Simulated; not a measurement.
## AgBr (model cell, started as NiAs type): from the cell to its phonons

Aim: the vibrations of AgBr (model cell, started as NiAs type), their spectra, and whether the structure is stable.

Calculated with an electronic-structure code; DFT PBE, scalar-relativistic, plane waves, PAW.

The structure was built from a prototype and need not be the compound's stable phase.

## (1) Starting point

It takes space group P6_3/mmc (No. 194, hexagonal). Conventional cell: a = 4.266 Å, b = 4.266 Å, c = 6.826 Å, α = 90.00°, β = 90.00°, γ = 120.00°. Nearest to Ag lie 6 Br at 3.00 Å. Nearest to Br lie 6 Ag at 3.00 Å. Farther neighbours and most contacts between anions are not listed.

Coordinates:

```cif
data_structure
_symmetry_space_group_name_H-M 'P 1'
_symmetry_Int_Tables_number 1
_cell_length_a 4.2663
_cell_length_b 4.2663
_cell_length_c 6.8260
_cell_angle_alpha 90.000
_cell_angle_beta 90.000
_cell_angle_gamma 120.000
_cell_volume 107.60
loop_
_atom_site_label
_atom_site_type_symbol
_atom_site_fract_x
_atom_site_fract_y
_atom_site_fract_z
_atom_site_occupancy
Ag1 Ag 0.00000 0.00000 0.00000 1
Ag2 Ag 0.00000 0.00000 0.50000 1
Br3 Br 0.33333 0.66667 0.25000 1
Br4 Br 0.66667 0.33333 0.75000 1
```

## (2) Relaxation

Harmonic phonons are second derivatives at a point where the forces vanish, and they are wanted at zero stress, so atoms and cell are relaxed first.

File input.yaml:

```yaml
crystal:
  lattice:
    - [4.26626, 0.0, 0.0]
    - [-2.13313, 3.69469, 0.0]
    - [0.0, 0.0, 6.82601]
  atoms:
    - { symbol: Ag, position: [0.0, 0.0, 0.0] }
    - { symbol: Ag, position: [0.0, 0.0, 0.5] }
    - { symbol: Br, position: [0.333333, 0.666667, 0.25] }
    - { symbol: Br, position: [0.666667, 0.333333, 0.75] }
kpoints:
  mp_grid: { grid: [6, 6, 4] }
hamiltonian:
  xc: pbe
scf:
  occupations: { method: gaussian, width: 0.02 }
output:
  forces: true
  stress: true
  eigenvalues: true
  write_density: true
  write_potential: true
  elf: true
  volumetric_format: npy
relax:
  adjacent_minimum: "off"
  f_tol: 0.005
  max_steps: 80
  cell: { stress_tol: 0.05 }
```

Launch:

```bash
dft run input.yaml --threads 4 --pin off --max-ram 7168MiB --backend cpu --events-out ev --progress --plain --runs-dir out
```

Numbers of over 12 decimals in the logs are rounded to 6 here.

The log of the run:

```text
Warning: the atoms were moved onto the symmetric positions of the space group found under crystal.symmetry.tolerance 1.0e-5 (fractional; no operation is sought that the atoms, as they stand in a round, miss by more than twice it, and no atom is moved by as much as it), and the run uses the moved positions. Before a round's move an operation carried an atom to 4.27e-6 Å from where it should land, the largest such dist [...]
Engine: dft, aarch64-unknown-linux-gnu
Pseudopotentials: kind: paw
Pseudopotential: Ag, paw, valence charge 19, recommended cutoff 420 eV (normal), Ag.paw
Pseudopotential: Br, paw, valence charge 7, recommended cutoff 420 eV (normal), Br.paw
Functional definition: PBE
  parameter kappa = 0.804
  parameter beta = 0.066725
  exchange = pbe_x(kappa = kappa, mu = beta*pi^2/3)
  correlation = pbe_c(beta = beta)
Crystal: 4 atoms, lattice volume = 107.595 Å³
Basis set: ecut = 420 eV, 2069 PW (Γ), exchange–correlation on 60×60×96 points (8 copies of the dense FFT grid, shifted against one another)
Bands: 32, of which v1, the nominal top of the filled ones, is band 26 counted from 1 (25 counted from 0)
Symmetry: 24 space group operations
Space group: P63/mmc (ITA 194), of the structure as read, at distance tolerance 4.8e-5 Å
k-points: 21 of 144
Non-local potential: Ag, projectors of the file, l = 0: 3, l = 1: 2, l = 2: 2, l = 3: 1
Non-local potential: Br, projectors of the file, l = 0: 2, l = 1: 2, l = 2: 2
PAW form: soft (Blöchl's): semilocal exchange-correlation on the pseudo side does not see the compensation charge
PAW one-centre angular grid: Ag, 590 points (default); XC on 64 Gauss nodes
PAW one-centre angular grid: Br, 110 points (default); XC on 64 Gauss nodes
Initial density: superposition of atomic densities (neutral atoms: chi_scale 0, normalization atom), corrected by the library's trained network
Initial wavefunctions: pseudopotential atomic-orbital guess
Functional: x = pbe(κ = 0.804, μ = 0.219515), c = pbe(β = 0.066725)
SCF iter   1: F=—  HF=-20748.669423 eV  |F-HF|=—  |Δ(HF+E_count)|=         —  Δρ=8.34e-4  dr2=7.35e-4  ethr=1.77e-3  ⟨swp⟩=6.6  Hψ=2835  notcnv=0
preconditioner: auto → Resta (q_TF=auto, 2.417 Å⁻¹)  ε∞=6.2  [insulator: Δε(μ)=0.655 eV  Ē_g=9.395 eV  σ=0.020 eV  W_gap=1.00  n_scr=22 (ndim 8)  ℏωp=21.5 eV  f_vac=0.064  D(μ)=0.00/eV (n_scr^D=0)  ε∞_Penn≈6.2]
SCF iter   2: F=—  HF=-20748.671032 eV  |F-HF|=—  |Δ(HF+E_count)|=   1.61e-3  Δρ=5.19e-4  dr2=2.98e-4  ethr=1.41e-6  ⟨swp⟩=3.0  Hψ=1774  notcnv=0  defer=19
SCF iter   3: F=—  HF=-20748.671159 eV  |F-HF|=—  |Δ(HF+E_count)|=   1.27e-4  Δρ=2.56e-4  dr2=7.36e-5  ethr=5.72e-7  ⟨swp⟩=2.0  Hψ=1091  notcnv=0  defer=19
SCF iter   4: F=—  HF=-20748.671167 eV  |F-HF|=—  |Δ(HF+E_count)|=   8.38e-6  Δρ=8.40e-5  dr2=1.10e-5  ethr=1.42e-7  ⟨swp⟩=2.1  Hψ=960  notcnv=0  defer=19
SCF iter   5: F=—  HF=-20748.671174 eV  |F-HF|=—  |Δ(HF+E_count)|=   6.34e-6  Δρ=3.20e-5  dr2=1.64e-6  ethr=2.11e-8  ⟨swp⟩=2.0  Hψ=1013  notcnv=0  defer=19
SCF iter   6: F=—  HF=-20748.671175 eV  |F-HF|=—  |Δ(HF+E_count)|=   1.46e-6  Δρ=1.30e-5  dr2=1.71e-7  ethr=3.15e-9  ⟨swp⟩=2.0  Hψ=979  notcnv=0  defer=19
SCF iter   7: F=-20748.671175 eV  HF=-20748.671175 eV  |F-HF|=5.39e-9  |Δ(HF+E_count)|=   1.84e-7  Δρ=1.95e-6  dr2=4.44e-9  ethr=1.92e-10  ⟨swp⟩=13.5  Hψ=5119  notcnv=0
SCF 1 converged in 7 iterations: F = -20748.671175 eV  dr2 = 4.44e-9
  greatest PAW one-centre occupation: 1.000 electrons in one spin orbital (limit 2), on the Ag atom at site 1 (counted from 0), in its partial waves of l = 0
relax step   1: F+E_penalty+E_count = -20748.67117520 eV  Δ(F+E_penalty+E_count) = +0.000e0 eV  max|allowed force component| = 1.342e-16 eV/Å  Δτ_max = 0.0000 Å  P = -2.214 GPa  Ω = 107.595 Å³  (7 SCF iters, dr2 threshold 1.00e-7 eV, accepted)
Crystal: 4 atoms, lattice volume = 100.928 Å³
Basis set: ecut = 420 eV, 1925 PW (Γ), exchange–correlation on 60×60×96 points (8 copies of the dense FFT grid, shifted against one another)
Initial density: handed on by an earlier stage of this run
Initial wavefunctions: those handed on with the density
iter 1 solved again at ethr=8.73e-6 eV; its pass at ethr=3.10e-3 eV (dr2=4.54e-3 eV) is discarded
SCF iter   1: F=—  HF=-20748.729299 eV  |F-HF|=—  |Δ(HF+E_count)|=         —  Δρ=1.47e-3  dr2=4.59e-3  ethr=8.73e-6  ⟨swp⟩=2.0  Hψ=3766  notcnv=0
preconditioner: auto → Resta (q_TF=auto, 2.443 Å⁻¹)  ε∞=6.3  [insulator: Δε(μ)=0.625 eV  Ē_g=9.667 eV  σ=0.020 eV  W_gap=1.00  n_scr=22 (ndim 8)  ℏωp=22.2 eV  f_vac=0.053  D(μ)=0.00/eV (n_scr^D=0)  ε∞_Penn≈6.3]
SCF iter   2: F=—  HF=-20748.728124 eV  |F-HF|=—  |Δ(HF+E_count)|=   1.17e-3  Δρ=8.75e-4  dr2=1.38e-3  ethr=8.73e-6  ⟨swp⟩=1.1  Hψ=686  notcnv=0
SCF iter   3: F=—  HF=-20748.727725 eV  |F-HF|=—  |Δ(HF+E_count)|=   3.99e-4  Δρ=2.09e-4  dr2=7.75e-5  ethr=2.65e-6  ⟨swp⟩=2.2  Hψ=961  notcnv=0
SCF iter   4: F=—  HF=-20748.727755 eV  |F-HF|=—  |Δ(HF+E_count)|=   3.01e-5  Δρ=1.18e-4  dr2=1.61e-5  ethr=1.49e-7  ⟨swp⟩=2.1  Hψ=1017  notcnv=0
SCF iter   5: F=—  HF=-20748.727764 eV  |F-HF|=—  |Δ(HF+E_count)|=   8.13e-6  Δρ=4.16e-5  dr2=1.90e-6  ethr=3.10e-8  ⟨swp⟩=2.0  Hψ=1145  notcnv=0
SCF iter   6: F=-20748.727766 eV  HF=-20748.727766 eV  |F-HF|=2.88e-8  |Δ(HF+E_count)|=   2.27e-6  Δρ=1.11e-5  dr2=2.08e-7  ethr=7.69e-10  ⟨swp⟩=12.0  Hψ=5523  notcnv=0
SCF 2 converged in 6 iterations: F = -20748.727766 eV  dr2 = 2.08e-7
relax step   2: F+E_penalty+E_count = -20748.72776590 eV  Δ(F+E_penalty+E_count) = -5.659e-2 eV  max|allowed force component| = 1.989e-16 eV/Å  Δτ_max = 0.0000 Å  P = -0.155 GPa  Ω = 100.928 Å³  energy of the carried Pulay correction = +1.463e-3 eV  (6 SCF iters, dr2 threshold 4.00e-7 eV, accepted)
Crystal: 4 atoms, lattice volume = 100.223 Å³
Basis set: ecut = 420 eV, 1923 PW (Γ), exchange–correlation on 60×60×96 points (8 copies of the dense FFT grid, shifted against one another)
iter 1 solved again at ethr=3.94e-7 eV; its pass at ethr=3.10e-3 eV (dr2=2.05e-4 eV) is discarded
SCF iter   1: F=—  HF=-20748.732642 eV  |F-HF|=—  |Δ(HF+E_count)|=         —  Δρ=5.46e-4  dr2=2.04e-4  ethr=3.94e-7  ⟨swp⟩=3.1  Hψ=4196  notcnv=0
preconditioner: auto → Resta (q_TF=auto, 2.446 Å⁻¹)  ε∞=6.3  [insulator: Δε(μ)=0.624 eV  Ē_g=9.692 eV  σ=0.020 eV  W_gap=1.00  n_scr=22 (ndim 8)  ℏωp=22.3 eV  f_vac=0.058  D(μ)=0.00/eV (n_scr^D=0)  ε∞_Penn≈6.3]
SCF iter   2: F=—  HF=-20748.732603 eV  |F-HF|=—  |Δ(HF+E_count)|=   3.94e-5  Δρ=2.77e-4  dr2=6.18e-5  ethr=3.92e-7  ⟨swp⟩=1.2  Hψ=748  notcnv=0
SCF iter   3: F=—  HF=-20748.732592 eV  |F-HF|=—  |Δ(HF+E_count)|=   1.11e-5  Δρ=7.61e-5  dr2=5.82e-6  ethr=1.19e-7  ⟨swp⟩=2.3  Hψ=1060  notcnv=0
SCF iter   4: F=—  HF=-20748.732592 eV  |F-HF|=—  |Δ(HF+E_count)|=   2.61e-7  Δρ=2.40e-5  dr2=8.47e-7  ethr=1.12e-8  ⟨swp⟩=2.0  Hψ=1147  notcnv=0
SCF iter   5: F=-20748.732592 eV  HF=-20748.732592 eV  |F-HF|=7.18e-8  |Δ(HF+E_count)|=   5.19e-7  Δρ=5.06e-6  dr2=4.34e-8  ethr=7.69e-10  ⟨swp⟩=10.5  Hψ=5120  notcnv=0
SCF 3 converged in 5 iterations: F = -20748.732592 eV  dr2 = 4.34e-8
relax step   3: F+E_penalty+E_count = -20748.73259225 eV  Δ(F+E_penalty+E_count) = -4.826e-3 eV  max|allowed force component| = 1.480e-16 eV/Å  Δτ_max = 0.0000 Å  P = +0.101 GPa  Ω = 100.223 Å³  energy of the carried Pulay correction = +1.625e-3 eV  (5 SCF iters, dr2 threshold 4.00e-7 eV, accepted)
[...]
relax step   4: F+E_penalty+E_count = -20748.73691766 eV  Δ(F+E_penalty+E_count) = -4.325e-3 eV  max|allowed force component| = 1.480e-16 eV/Å  Δτ_max = 0.0000 Å  P = +0.042 GPa  Ω = 100.266 Å³  energy of the carried Pulay correction = +1.612e-3 eV  (5 SCF iters, dr2 threshold 1.97e-7 eV, accepted)
[...]
relax step   5: F+E_penalty+E_count = -20748.73769766 eV  Δ(F+E_penalty+E_count) = -7.800e-4 eV  max|allowed force component| = 2.961e-16 eV/Å  Δτ_max = 0.0000 Å  P = +0.009 GPa  Ω = 100.264 Å³  energy of the carried Pulay correction = +1.611e-3 eV  (5 SCF iters, dr2 threshold 3.38e-8 eV, accepted)
Basis set: ecut = 420 eV, 1959 PW (Γ), exchange–correlation on 60×60×90 points (8 copies of the dense FFT grid, shifted against one another)
Initial wavefunctions: pseudopotential atomic-orbital guess (no wavefunctions were taken with the density)
iter 1 solved again at ethr=7.41e-8 eV; its pass at ethr=3.10e-3 eV (dr2=3.85e-5 eV) is discarded
SCF iter   1: F=—  HF=-20748.736028 eV  |F-HF|=—  |Δ(HF+E_count)|=         —  Δρ=1.61e-4  dr2=3.54e-6  ethr=7.41e-8  ⟨swp⟩=4.1  Hψ=5021  notcnv=0
preconditioner: auto → Resta (q_TF=auto, 2.445 Å⁻¹)  ε∞=6.3  [insulator: Δε(μ)=0.608 eV  Ē_g=9.706 eV  σ=0.020 eV  W_gap=1.00  n_scr=22 (ndim 8)  ℏωp=22.3 eV  f_vac=0.060  D(μ)=0.00/eV (n_scr^D=0)  ε∞_Penn≈6.3]
SCF iter   2: F=—  HF=-20748.736053 eV  |F-HF|=—  |Δ(HF+E_count)|=   2.46e-5  Δρ=8.08e-5  dr2=1.07e-6  ethr=6.81e-9  ⟨swp⟩=2.0  Hψ=1205  notcnv=0
SCF iter   3: F=—  HF=-20748.736055 eV  |F-HF|=—  |Δ(HF+E_count)|=   1.92e-6  Δρ=2.04e-5  dr2=5.69e-8  ethr=2.06e-9  ⟨swp⟩=2.3  Hψ=1057  notcnv=0
SCF iter   4: F=—  HF=-20748.736055 eV  |F-HF|=—  |Δ(HF+E_count)|=   1.26e-7  Δρ=1.66e-6  dr2=1.45e-9  ethr=1.09e-10  ⟨swp⟩=2.0  Hψ=1190  notcnv=0
SCF iter   5: F=—  HF=-20748.736055 eV  |F-HF|=—  |Δ(HF+E_count)|=   1.91e-9  Δρ=2.03e-7  dr2=5.79e-11  ethr=2.79e-12  ⟨swp⟩=2.0  Hψ=1201  notcnv=0
SCF iter   6: F=-20748.736055 eV  HF=-20748.736055 eV  |F-HF|=1.46e-11  |Δ(HF+E_count)|=  1.20e-10  Δρ=7.05e-8  dr2=8.31e-12  ethr=1.00e-12  ⟨swp⟩=6.3  Hψ=3160  notcnv=0
SCF 6 converged in 6 iterations: F = -20748.736055 eV  dr2 = 8.31e-12
relax step   6: F+E_penalty+E_count = -20748.73605502 eV  Δ(F+E_penalty+E_count) = +1.643e-3 eV  max|allowed force component| = 3.284e-16 eV/Å  Δτ_max = 0.0000 Å  P = +0.007 GPa  Ω = 100.264 Å³  stress off target by 2.33e-2 GPa  SCF on the basis re-selected at this cell (its energy is not comparable with the rows above)  (6 SCF iters)
basis re-selected at this cell: Δ(F+E_penalty+E_count) = +1.643e-3 eV, ΔP = -0.001 GPa vs the last step (what re-selecting the basis moved, of the pressure what is left beyond the Pulay correction that the steps carried, after the strain that the cell walked since its last selection, with what the two solves' SCF thresholds leave and, on support functions, any second-order correction that the steps lacked; it is no measure of the basis error at this ecutwfc). The dense FFT grid was sized anew with the basis: this SCF ran on 30×30×45 points, the steps before it on 30×30×48, so part of this shift can come from that change (see relax.cell in the input reference). [rest of the remark cut]
SCF converged after 6 iterations
Free energy (F): -20748.736055 eV
Harris-Foulkes:  -20748.736055 eV  (|F-HF|=1.46e-11)
Internal energy: -20748.736055 eV  (E = F + TS)
E sigma→0 (E₀):  -20748.736055 eV
Fermi energy:    7.465930 eV
--- Per-component energies (eV) ---
  E_band       = -765.876331
  E_kinetic    = 1321.137613
  E_local      = -7004.287382  (includes V_loc(G=0)·N_el)
  E_nonlocal   = 307.537189
  E_hartree    = 3068.289707
  E_xc         = -894.095264
  E_vxc        = -670.749537  (∫ρ·V_xc dr)
  E_paw        = -12303.919821  (= ΣΔE_a)
  E_vpaw       = -856.094227  (= ΣTr[D̂ρ^β])
  E_aug_tail   = 0.000619  (compensation charges beyond the density's cutoff)
  E_ewald      = -5243.398716
  E_smearing   = -0.000000  (= −TS)
  E_closure    = -0.000000  (closes the sum)
  Σ components = -20748.736055   (vs F -20748.736055, Δ=0.00e0)
--- Forces (eV/Å), atoms counted from 1 ---
  atom   1  Ag    -0.00000000    -0.00000000     0.00000000
  atom   2  Ag     0.00000000    -0.00000000     0.00000000
  atom   3  Br     0.00000000     0.00000000     0.00000000
  atom   4  Br     0.00000000    -0.00000000     0.00000000
  max |Σ_I F_I| component: 7.40e-17 eV/Å
--- Stress (GPa, compression-positive) ---
       -0.000606      -0.000000       0.000000
       -0.000000      -0.000606       0.000000
        0.000000       0.000000       0.023334
  P = ⅓ Tr σ = 0.0074 GPa (0.074 kbar)
--- Band table (eV; the first three rows and the last of 21) ---
  k-point 0: bands = [... 22 lower, 5.8106, 5.8496, 7.1432, 7.1432, 7.7695, 10.7497, 14.1179, 14.1179, ... 2 higher]
  k-point 1: bands = [... 22 lower, 5.9070, 5.9070, 6.9906, 6.9906, 8.6293, 10.6293, 14.1787, 14.2530, ... 2 higher]
  k-point 2: bands = [... 22 lower, 6.5510, 6.5510, 6.5510, 6.5510, 9.8804, 9.8804, 14.7401, 14.7401, ... 2 higher]
  k-point 20: bands = [... 22 lower, 5.2623, 5.2623, 7.0840, 7.0840, 11.2912, 11.2912, 12.6983, 12.6983, ... 2 higher]
--- Relaxed structure (5 steps of the walk, 5 accepted, 1 SCFs on fresh bases) ---
  F+E_penalty+E_count = -20748.73605502 eV   max|allowed force component| = 3.284e-16 eV/Å   (the final SCF, on the basis selected at the relaxed cell)
  cell:  # Å, volume = 100.2644 Å³
    - [4.269096, 0, 0.0]
    - [-2.134548, 3.697146, 0.0]
    - [0.0, 0.0, 6.352496]
  atoms:
    - { symbol: Ag, position: [0, 0, 0] }
    - { symbol: Ag, position: [0, 0, 0.500000] }
    - { symbol: Br, position: [0.333333, 0.666667, 0.250000] }
    - { symbol: Br, position: [0.666667, 0.333333, 0.750000] }
```

It took 40 s on 4 threads of Arm Neoverse N1, shared host; peak memory 0.44 GiB; 55 s of CPU time.

The steps of the relaxation:

```csv
step,energy less that of the first step (eV),largest force component (eV/Å),pressure (GPa),volume (Å³)
1,0.0000,0.0000,-2.21,107.60
2,-0.0566,0.0000,-0.15,100.93
3,-0.0614,0.0000,0.10,100.22
4,-0.0657,0.0000,0.04,100.27
5,-0.0665,0.0000,0.01,100.26
6*,-0.0649,0.0000,0.01,100.26
```

Relaxation steps marked * repeat the geometry before them on a plane-wave basis chosen anew for their cell, so energy and pressure can jump there.

Forces are held to the 24 operations that the run works with; a distortion that breaks them can't arise in this run.

```csv
"conventional cell, symmetrised",before,after,change
a (Å),4.266,4.269,+0.1 %
b (Å),4.266,4.269,+0.1 %
c (Å),6.826,6.352,-6.9 %
volume (Å³/atom),26.90,25.07,-6.8 %
```

Numbers from this step:

| Quantity | Value |
| --- | --- |
| pressure | 0.007374 GPa |
| gap on the k-mesh | 0.6079 eV |
| volume per atom | 25.07 Å³ |
| direct gap on mesh | 0.6263 eV |

Electrostatic potential energy in the ac plane at fractional y = 1.000, with atoms of Ag within 0.2 Å of it. With pseudopotentials it is smooth inside the atoms' cores, unlike the true potential.

Ten even steps from '0' (-31 eV) to '9' (12 eV), each cell a mean:
```
00369999998520
12589999999742
56899999999876
88999999999998
99999999999999
99999999999999
77899999999987
24689999999853
01379999998620
00269999998510
00369999998520
12589999999742
56899999999876
88999999999998
99999999999999
99999999999999
77899999999987
24689999999853
01379999998620
00269999998510
```
Columns run along a (4.3 Å; values clipped at the 3rd and 97th percentile), rows up along c (6.4 Å). Atoms in or near the plane, at fractional coordinates: Ag at (0.00, 0.00), Ag at (0.00, 0.50).

ELF in the ac plane at fractional y = 1.000, with atoms of Ag within 0.2 Å of it. It is the smooth field of the valence electrons, not physical close to the nuclei.

Values, 20 rows by 14 columns, each cell a mean:
```
0.74 0.65 0.48 0.27 0.12 0.08 0.07 0.08 0.07 0.09 0.16 0.34 0.55 0.69
0.57 0.51 0.36 0.19 0.10 0.13 0.20 0.24 0.18 0.11 0.12 0.24 0.43 0.54
0.35 0.30 0.19 0.12 0.13 0.29 0.46 0.51 0.41 0.21 0.11 0.14 0.24 0.32
0.16 0.14 0.11 0.12 0.23 0.49 0.63 0.67 0.60 0.39 0.18 0.10 0.12 0.15
0.09 0.09 0.09 0.14 0.32 0.58 0.69 0.72 0.66 0.49 0.25 0.11 0.09 0.09
0.13 0.12 0.10 0.13 0.27 0.53 0.66 0.69 0.63 0.44 0.20 0.11 0.11 0.12
0.26 0.22 0.15 0.11 0.16 0.37 0.54 0.59 0.50 0.28 0.13 0.12 0.18 0.24
0.49 0.44 0.30 0.15 0.10 0.17 0.30 0.34 0.26 0.13 0.11 0.20 0.36 0.46
0.69 0.61 0.45 0.24 0.12 0.09 0.10 0.11 0.10 0.09 0.15 0.31 0.52 0.64
0.83 0.70 0.51 0.29 0.13 0.07 0.05 0.05 0.05 0.09 0.18 0.37 0.59 0.75
0.74 0.65 0.48 0.27 0.12 0.08 0.07 0.08 0.07 0.09 0.16 0.34 0.55 0.69
0.57 0.51 0.36 0.19 0.10 0.13 0.20 0.24 0.18 0.11 0.12 0.24 0.43 0.54
0.35 0.30 0.19 0.12 0.13 0.29 0.46 0.51 0.41 0.21 0.11 0.14 0.24 0.32
0.16 0.14 0.11 0.12 0.23 0.49 0.63 0.67 0.60 0.39 0.18 0.10 0.12 0.15
0.09 0.09 0.09 0.14 0.33 0.57 0.69 0.72 0.67 0.49 0.24 0.11 0.09 0.09
0.13 0.12 0.10 0.13 0.27 0.53 0.66 0.69 0.63 0.44 0.20 0.11 0.11 0.12
0.26 0.22 0.15 0.11 0.16 0.37 0.54 0.59 0.50 0.28 0.13 0.12 0.18 0.24
0.49 0.44 0.30 0.15 0.10 0.17 0.30 0.34 0.26 0.13 0.11 0.20 0.36 0.46
0.69 0.61 0.45 0.24 0.12 0.09 0.10 0.11 0.10 0.09 0.15 0.31 0.52 0.64
0.83 0.70 0.51 0.29 0.13 0.07 0.05 0.05 0.05 0.09 0.18 0.37 0.59 0.75
```
Columns run along a (4.3 Å), rows up along c (6.4 Å). Atoms in or near the plane, at fractional coordinates: Ag at (0.00, 0.00), Ag at (0.00, 0.50).

Valence density in the ac plane at fractional y = 1.000, with atoms of Ag within 0.2 Å of it. It is the smooth field of the valence electrons, not physical close to the nuclei.

Ten steps, logarithmic in the rise over the least value, from '_' (0 e/Å³) to '@' (19 e/Å³), each cell a mean:
```
@@%%**--..__________..==##@@
##**==::____________..::++##
==--::..______________..::--
....________......______....
__________........__________
..________........________..
--::..________..______..::::
**++--..____________..::==**
@@%%++::..__________..--**%%
@@@@**--..__________..==##@@
@@%%**--..__________..==##@@
##**==::____________..::++##
==--::..______________..::--
....________......______....
__________........__________
..________........________..
--::..________..______..::::
**++--..____________..::==**
@@%%++::..__________..--**%%
@@@@**--..__________..==##@@
```
Columns run along a (4.3 Å), rows up along c (6.4 Å). Atoms in or near the plane, at fractional coordinates: Ag at (0.00, 0.00), Ag at (0.00, 0.50).

In this step the volume went from 26.90 to 25.07 Å³/atom.

[end of part 1 of 3]

[Logs are printed without paths, hosts, clocks, repeated set-up lines and the standing remarks that a program may print on its own settings, such as how far it seeks lower states.]

[Hosts, paths, dates, database ids (printed as entryN), source tags and the programs' standing remarks are cut or masked in the printed files.]
